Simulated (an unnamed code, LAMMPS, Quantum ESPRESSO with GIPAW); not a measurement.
# 31P and 27Al NMR of a model of aluminophosphate glass, part 3 of 4

LAMMPS, the unnamed code and Quantum ESPRESSO with GIPAW; PBE.

So far. Step 3 (Field gradients): Valence density in the ac plane at fractional y = 0.577, with atoms of P and Al and Ca and O within 0.2 Å of it. It is the smooth field of the valence electrons, not physical close to the nuclei.

## 5. Shieldings

Level of this step: DFT, PBE, plane-wave PAW (pslibrary 1.0.0 recipes), scalar-relativistic, GIPAW shieldings (Quantum ESPRESSO with GIPAW).

A weak, long-wave magnetic field induces currents, and the field that they make at each nucleus is its shielding.

Contents of nmr.in:

```
&inputgipaw
  job = 'nmr'
  prefix = 'x'
  tmp_dir = './tmp/'
  restart_mode = 'from_scratch'
  verbosity = 'low'
  q_gipaw = 0.01
  spline_ps = .true.
  conv_threshold = 1.0d-12
  use_nmr_macroscopic_shape = .false.
  pawproj(1) = .true.
  pawproj(2) = .true.
  pawproj(3) = .true.
  pawproj(4) = .true.
/
```

Launch:

```
$ mpirun -np 8 gipaw.x -in nmr.in > nmr.out
```

Log:

```text
[banner, memory and clock lines left out]
[a note of our patched build left out]

     Parallelizing q-star over 1 images

     IMPORTANT: XC functional enforced from input :
     Exchange-correlation= PBE
                           (   1   4   3   4   0   0   0)
     Any further DFT definition will be discarded
     Please, verify this is what you really want

     Check: negative core charge=   -0.000003
[...]
projs nearly linearly dependent: l=0  n1,n2= 1, 2  s=  0.99170024
[...]
alpha_pv=     76.2857 eV

     spline_ps is .false., expect some extrapolation errors

     q-space interpolation up to    60.00 Rydberg

     GIPAW job: nmr
     NMR macroscopic correction: no
[...]
Computing the magnetic susceptibility     isolve=0    ethr=  0.1000E-11
     Starting from scratch
     k-point #    1 of     1      pool #  1

     End of magnetic susceptibility calculation

     f-sum rule (1st term):
          -245.4518          0.0826          0.0622
             0.0812       -245.4466          0.1204
             0.0610          0.1202       -245.4971

     f-sum rule (2nd term):
            -6.1842         -0.0095          0.0015
            -0.0091         -6.1763         -0.0069
             0.0015         -0.0066         -6.1847

     f-sum rule (should be  -251.5920):
          -251.6360          0.0731          0.0637
             0.0721       -251.6230          0.1135
             0.0625          0.1136       -251.6818

[... susceptibilities left out ...]
     Contributions to the NMR chemical shifts: -------------------------------

     Macroscopic shape contribution in ppm:                    0.00
             0.0000          0.0000          0.0000
             0.0000          0.0000          0.0000
             0.0000          0.0000          0.0000

     Core contribution in ppm:

     Atom  1  P   pos: (  0.212015  0.836651  0.601130)  core sigma:         908.79
     Atom  2  P   pos: (  0.240866  0.554660  0.779923)  core sigma:         908.79
     Atom  3  P   pos: (  0.262365  0.308704  0.377298)  core sigma:         908.79
     Atom  4  P   pos: (  0.645824  0.816439  0.098924)  core sigma:         908.79
     Atom  5  P   pos: (  0.698409  0.199964  0.796938)  core sigma:         908.79
     Atom  6  P   pos: (  0.739104  0.656822  0.506291)  core sigma:         908.79
     Atom  7  P   pos: (  0.756697  0.363517  0.337207)  core sigma:         908.79
     Atom  8  P   pos: (  0.196884  0.182370  0.084347)  core sigma:         908.79
     Atom  9  Al  pos: ( -0.037088  0.800348  0.186490)  core sigma:         766.76
     Atom 10  Al  pos: (  0.952704  0.158980  0.542847)  core sigma:         766.76
     Atom 11  Al  pos: (  0.026007  0.498417  0.068750)  core sigma:         766.76
     Atom 12  Al  pos: (  0.352064  0.212221  0.723340)  core sigma:         766.76
     Atom 13  Ca  pos: (  0.548520  0.094653  0.393473)  core sigma:        1265.05
     Atom 14  Ca  pos: (  0.636573  0.574749  0.875271)  core sigma:        1265.05
     Atom 15  Ca  pos: (  0.382303  0.681394  0.272890)  core sigma:        1265.05
     Atom 16  O   pos: (  0.051427  0.889759  0.562261)  core sigma:         271.07
     Atom 17  O   pos: (  0.072921  0.073472  0.134796)  core sigma:         271.07
     Atom 18  O   pos: (  0.840892  0.194074  0.700310)  core sigma:         271.07
     Atom 19  O   pos: (  0.304228  0.197306  0.231345)  core sigma:         271.07
     Atom 20  O   pos: (  0.555656  0.189755  0.695876)  core sigma:         271.07
[...]
Atom 44  O   pos: (  0.858261  0.759049  0.428606)  core sigma:         271.07

     Bare contribution in ppm:

     Atom  1  P   pos: (  0.212015  0.836651  0.601130)  bare sigma:         -39.32
[...]
Atom  2  P   pos: (  0.240866  0.554660  0.779923)  bare sigma:         -38.84
[...]
Atom 20  O   pos: (  0.555656  0.189755  0.695876)  Total sigma:         157.47
[...]
O      20    anisotropy:    108.96    eta:    0.0999
[...]
Atom 21  O   pos: (  0.359804  0.240720  0.501783)  Total sigma:         117.36
[...]
O      21    anisotropy:     57.78    eta:    0.6137
[...]
Atom 22  O   pos: (  0.585751  0.692475  0.441866)  Total sigma:         111.26
[...]
O      22    anisotropy:     98.26    eta:    0.1039
[...]
Atom 23  O   pos: (  0.784037  0.480840  0.472688)  Total sigma:         117.10
[...]
O      23    anisotropy:    106.56    eta:    0.2041
[...]
Atom 24  O   pos: (  0.698648  0.040430  0.880659)  Total sigma:         128.85
[...]
O      24    anisotropy:    119.12    eta:    0.0573
[...]
Atom 25  O   pos: (  0.695073  0.331431  0.901406)  Total sigma:         128.05
[...]
O      25    anisotropy:    115.33    eta:    0.2108
[...]
Atom 26  O   pos: (  0.139334  0.340675  0.068158)  Total sigma:         166.25
[...]
O      26    anisotropy:     73.16    eta:    0.2696
[...]
Atom 27  O   pos: (  0.270536  0.027819  0.688987)  Total sigma:         161.55
[...]
O      27    anisotropy:     84.04    eta:    0.0635
[...]
Atom 28  O   pos: (  0.749437  0.669497  0.674821)  Total sigma:         114.30
[...]
O      28    anisotropy:    142.84    eta:    0.1327
[...]
Atom 29  O   pos: (  0.556648  0.010683  0.156537)  Total sigma:         113.53
[...]
O      29    anisotropy:     82.71    eta:    0.4641
[...]
Atom 30  O   pos: (  0.594990  0.339121  0.301782)  Total sigma:         117.38
[...]
O      30    anisotropy:    -33.41    eta:    0.6978
[...]
Atom 31  O   pos: (  0.089708  0.657968  0.156511)  Total sigma:         225.53
[...]
O      31    anisotropy:    -41.57    eta:    0.3852
[...]
Atom 32  O   pos: (  0.816835  0.820849  0.123422)  Total sigma:         173.27
[...]
O      32    anisotropy:     89.16    eta:    0.1535
[...]
Atom 33  O   pos: (  0.094970  0.289560  0.414755)  Total sigma:         167.52
[...]
O      33    anisotropy:     81.79    eta:    0.1926
[...]
Atom 34  O   pos: (  0.582385  0.656939  0.086414)  Total sigma:         105.52
[...]
O      34    anisotropy:     84.91    eta:    0.0309
[...]
Atom 35  O   pos: (  0.386724  0.605040  0.850221)  Total sigma:         119.24
[...]
O      35    anisotropy:    139.91    eta:    0.1127
[...]
Atom 36  O   pos: (  0.096882  0.579194  0.873194)  Total sigma:         160.26
[...]
O      36    anisotropy:     83.47    eta:    0.5076
[...]
Atom 37  O   pos: (  0.353652  0.185227  0.943438)  Total sigma:         160.03
[...]
O      37    anisotropy:     94.41    eta:    0.2249
[...]
Atom 38  O   pos: (  0.202471  0.659266  0.635620)  Total sigma:         121.38
[...]
O      38    anisotropy:    114.35    eta:    0.2132
[...]
Atom 39  O   pos: (  0.295611  0.466076  0.334895)  Total sigma:         112.47
[...]
O      39    anisotropy:    155.60    eta:    0.1905
[...]
Atom 40  O   pos: (  0.251131  0.390066  0.725563)  Total sigma:         160.10
[...]
O      40    anisotropy:     98.59    eta:    0.1791
[...]
Atom 41  O   pos: (  0.849195  0.423382  0.205207)  Total sigma:         173.28
[...]
O      41    anisotropy:     89.26    eta:    0.2223
[...]
Atom 42  O   pos: (  0.316718  0.843229  0.466967)  Total sigma:          99.65
[...]
O      42    anisotropy:     73.84    eta:    0.4611
[...]
Atom 43  O   pos: (  0.816982  0.207900  0.400184)  Total sigma:         153.15
[...]
O      43    anisotropy:     73.07    eta:    0.3883
[...]
Atom 44  O   pos: (  0.858261  0.759049  0.428606)  Total sigma:         160.31
[...]
O      44    anisotropy:     69.29    eta:    0.3029
[...]
```

This build of gipaw.x prints that it isn't audited and that its numbers are no references by themselves.

The f-sum rule, a check on cutoff and mesh, is missed by at most 0.090 electrons on its diagonal, or 0.002 an atom. Its off-diagonal terms don't vanish on a single k-point.

## 6. NMR parameters atom by atom

To read the numbers as a spectroscopist would, each atom is sorted by its first and second neighbours.

Shifts follow from reference lines fitted to measured solids with this functional and these files. 31P: δ = (280.8 − σ) / 1.327, zero at 85 % H3PO4, fitted to 6 measured sites in AlPO4, BPO4, CaHPO4·2H2O, GaPO4, Li3PO4 and NH4H2PO4, with a scatter of 0.93 ppm (standard error over the points kept); 27Al: δ = (560.1 − σ) / 0.902, zero at aqueous Al3+, fitted to 7 measured sites in Al2O3, Al2PO4(OH)3, Al2SiO5, AlOOH, AlPO4 and Na2Al2B2O7, with a scatter of 4.0 ppm (standard error over the points kept). Those crystals were relaxed in atoms and cell by the unnamed code on the PAW set used for this model (soft_1). The σ that goes into the lines is σ_iso plus the shape term of a spherical sample, 7.4 ppm here. No line is used for 43Ca: fewer than four measured compounds were at hand. Of the shifts, some of 31P (fitted from -29.55 to 10.8 ppm) and some of 27Al (fitted from 12.6 to 70.3 ppm) lie beyond the fitted range, where the error can exceed the scatter.

The shieldings hold no macroscopic shape term. Neighbours count within bond cut-offs, each next neighbour once, also across a shared edge; Qn counts bridges to any network cation, and angles are those at anions between two network cations; modifiers count anions within a fixed reach (Li 2.6, Na and Ca 3.0, Sr 3.2, Ba 3.4, K 3.45 Å to O), and bonds to H stay out of an anion's mean; (×n) marks like atoms. Qn is a tetrahedron with n bridging anions; a number in brackets is a coordination number. C_Q is for 27Al, 17O and 43Ca.

```
atom      surroundings         further  mean bond (Å)  bridge angle (°)  σ_iso (ppm)  span (ppm)  δ_iso (ppm)  C_Q (MHz)   η_Q
  P1                Q3  next 2 Al, 1 P          1.558               137        298.3       119.2        -18.8          -     -
  P2                Q3  next 2 Al, 1 P          1.558               134        299.4       146.5        -19.6          -     -
  P3                Q3  next 2 Al, 1 P          1.559               135        309.5       187.6        -27.2          -     -
  P4                Q2  next 1 Al, 1 P          1.551               141        298.2       128.4        -18.7          -     -
  P5                Q3  next 2 Al, 1 P          1.551               144        309.4       167.5        -27.2          -     -
  P6                Q2  next 1 Al, 1 P          1.559               141        303.7       180.9        -22.9          -     -
  P7                Q3  next 2 Al, 1 P          1.559               139        302.8       192.0        -22.2          -     -
  P8                Q4  next 3 Al, 1 P          1.552               146        315.6       127.9        -31.8          -     -
 Al9             Al[4]  next 1 Al, 3 P          1.765               141        507.1        68.2         50.5      -8.46  0.90
Al10             Al[4]        next 4 P          1.772               144        521.3        27.2         34.7      13.82  0.19
Al11             Al[4]  next 1 Al, 3 P          1.748               137        499.4        82.2         59.0     -10.50  0.88
Al12             Al[5]        next 5 P          1.893               140        544.1        68.9          9.5      -6.42  0.76
Ca13             Ca[8]               -          2.531                 -         1127          73            -      -3.77  0.39
Ca14             Ca[4]               -          2.242                 -         1079          75            -      -1.98  0.67
Ca15             Ca[6]               -          2.446                 -         1133          94            -       3.53  0.82
 O16   bridging Al-O-P               -          1.664               140        159.8           -            -      -7.46  0.17
 O17   bridging Al-O-P               -          1.656               156        174.3           -            -      -7.35  0.02
 O18   bridging Al-O-P               -          1.644               158        175.9           -            -      -7.36  0.15
 O19    bridging P-O-P       near 1 Ca          1.654               123        101.2           -            -      -9.02  0.64
 O20   bridging Al-O-P       near 1 Ca          1.703               136        157.5           -            -      -6.49  0.37
 O21   bridging Al-O-P       near 1 Ca          1.764               138        117.4           -            -      -6.66  0.40
 O22  non-bridging P-O       near 2 Ca          1.517                 -        111.3           -            -      -5.48  0.45
 O23    bridging P-O-P               -          1.632               136        117.1           -            -      -8.96  0.38
 O24    bridging P-O-P               -          1.610               139        128.9           -            -      -8.89  0.43
 O25  non-bridging P-O       near 1 Ca          1.498                 -        128.1           -            -      -5.44  0.23
 O26   bridging Al-O-P               -          1.621               163        166.3           -            -      -6.84  0.07
 O27   bridging Al-O-P               -          1.687               135        161.5           -            -      -7.20  0.15
 O28  non-bridging P-O       near 1 Ca          1.510                 -        114.3           -            -      -5.57  0.16
 O29  non-bridging P-O       near 2 Ca          1.513                 -        113.5           -            -      -5.44  0.14
 O30  non-bridging P-O       near 1 Ca          1.493                 -        117.4           -            -      -5.00  0.10
 O31  bridging Al-O-Al       near 1 Ca          1.721               118        225.5           -            -       3.02  0.18
 O32   bridging Al-O-P               -          1.663               143        173.3           -            -      -6.89  0.07
 O33   bridging Al-O-P               -          1.644               145        167.5           -            -      -6.81  0.10
 O34  non-bridging P-O       near 2 Ca          1.535                 -        105.5           -            -      -5.41  0.20
 O35  non-bridging P-O       near 1 Ca          1.513                 -        119.2           -            -      -5.76  0.18
 O36   bridging Al-O-P               -          1.658               120        160.3           -            -      -6.50  0.36
 O37   bridging Al-O-P               -          1.754               141        160.0           -            -      -7.45  0.25
 O38    bridging P-O-P               -          1.620               135        121.4           -            -      -9.36  0.47
 O39  non-bridging P-O       near 1 Ca          1.484                 -        112.5           -            -      -5.63  0.22
 O40   bridging Al-O-P               -          1.686               149        160.1           -            -      -7.66  0.11
 O41   bridging Al-O-P               -          1.650               147        173.3           -            -      -6.86  0.09
 O42  non-bridging P-O       near 2 Ca          1.519                 -         99.7           -            -      -6.01  0.34
 O43   bridging Al-O-P       near 1 Ca          1.700               133        153.2           -            -      -7.03  0.28
 O44   bridging Al-O-P               -          1.672               146        160.3           -            -      -7.17  0.36
```

Gathered by surroundings (P_Q = |C_Q| (1 + η²/3)^½):

```
nucleus      surroundings  atoms  scale  mean (ppm)     range (ppm)  mean P_Q (MHz)
    31P                Q2      2  δ_iso       -20.8  -22.9 to -18.7               -
    31P                Q3      5  δ_iso       -23.0  -27.2 to -18.8               -
    31P                Q4      1  δ_iso       -31.8               -               -
   27Al             Al[4]      3  δ_iso        48.1    34.7 to 59.0           11.74
   27Al             Al[5]      1  δ_iso         9.5               -            7.02
    17O  non-bridging P-O      9  σ_iso       113.5   99.7 to 128.1            5.58
    17O    bridging P-O-P      4  σ_iso       117.1  101.2 to 128.9            9.41
    17O   bridging Al-O-P     15  σ_iso       161.4  117.4 to 175.9            7.11
    17O  bridging Al-O-Al      1  σ_iso       225.5               -            3.03
   43Ca             Ca[4]      1  σ_iso        1079               -            2.13
   43Ca             Ca[8]      1  σ_iso        1127               -            3.86
   43Ca             Ca[6]      1  σ_iso        1133               -            3.91
```

Simulated spectrum: 31P MAS at 20 kHz, 9.4 T (162.2 MHz), lines broadened by 4 ppm; rigid lattice, with dipolar and J couplings left out.

δ (ppm), intensity and a bar:
```
      131       0.00 
      122       0.00 
      113       0.00 
      104       0.01 
       95       0.02 
       86       0.00 
       77       0.00 
       68       0.00 
       59       0.00 
       50       0.00 
       41       0.00 
       33       0.00 
       24       0.00 
       15       0.00 
        6       0.00 
       -3       0.00 
      -12       0.02 #
      -20       1.00 ##############################
      -21       0.87 ##########################
      -27       0.66 ####################
      -30       0.35 ###########
      -39       0.01 
      -48       0.00 
      -57       0.00 
      -66       0.00 
      -75       0.00 
      -84       0.00 
      -93       0.00 
     -102       0.00 
     -111       0.00 
     -120       0.00 
     -129       0.00 
     -138       0.00 
     -146       0.02 #
     -155       0.00 
     -164       0.00 
     -173       0.00 
     -182       0.00
```

Well-separated maxima, weaker and overlapping ones left out (ppm: height): -20: 1.00, -27: 0.66. Spinning sidebands lie 123 ppm apart.

Simulated spectrum: 27Al fast MAS, 9.4 T (104.4 MHz), central transition to second order, lines broadened by 4 ppm; rigid lattice, with dipolar and J couplings and satellite transitions left out.

δ (ppm), intensity and a bar:
```
       86       0.00 
       76       0.00 
       67       0.00 
       57       0.06 ##
       47       0.16 #####
       37       0.18 #####
       27       0.21 ######
       17       0.25 ########
        7       0.54 ################
       -2       0.81 ########################
      -12       0.87 ##########################
      -17       1.00 ##############################
      -22       0.99 ##############################
      -32       0.56 #################
      -42       0.37 ###########
      -52       0.25 #######
      -61       0.15 ####
      -71       0.13 ####
      -81       0.12 ####
      -91       0.12 ####
     -101       0.12 ####
     -111       0.11 ###
     -120       0.15 ####
     -130       0.08 ###
     -140       0.07 ##
     -150       0.01 
     -160       0.01 
     -170       0.01 
     -180       0.01 
     -189       0.01 
     -199       0.01 
     -209       0.01 
     -219       0.01 
     -229       0.01 
     -239       0.00 
     -248       0.00 
     -257       0.00
```

Well-separated maxima, weaker and overlapping ones left out (ppm: height): -17: 1.00.

(Continued in part 4 of 4.)

[Banner, clock, file and message-heading lines were taken out of the pw.x and gipaw.x logs.]

[Logs are printed without paths, hosts, clocks, repeated set-up lines and the standing remarks that a program may print on its own settings, such as how far it seeks lower states.]

[Hosts, paths, dates, database ids (printed as entryN), source tags and the programs' standing remarks are cut or masked in the printed files.]

[Where a shifted k mesh is named, it is that of the shielding runs; field gradients and relaxations by the unnamed code can have run on the unshifted mesh.]

[This study's Quantum ESPRESSO runs used a patched development version (8.0dev).]
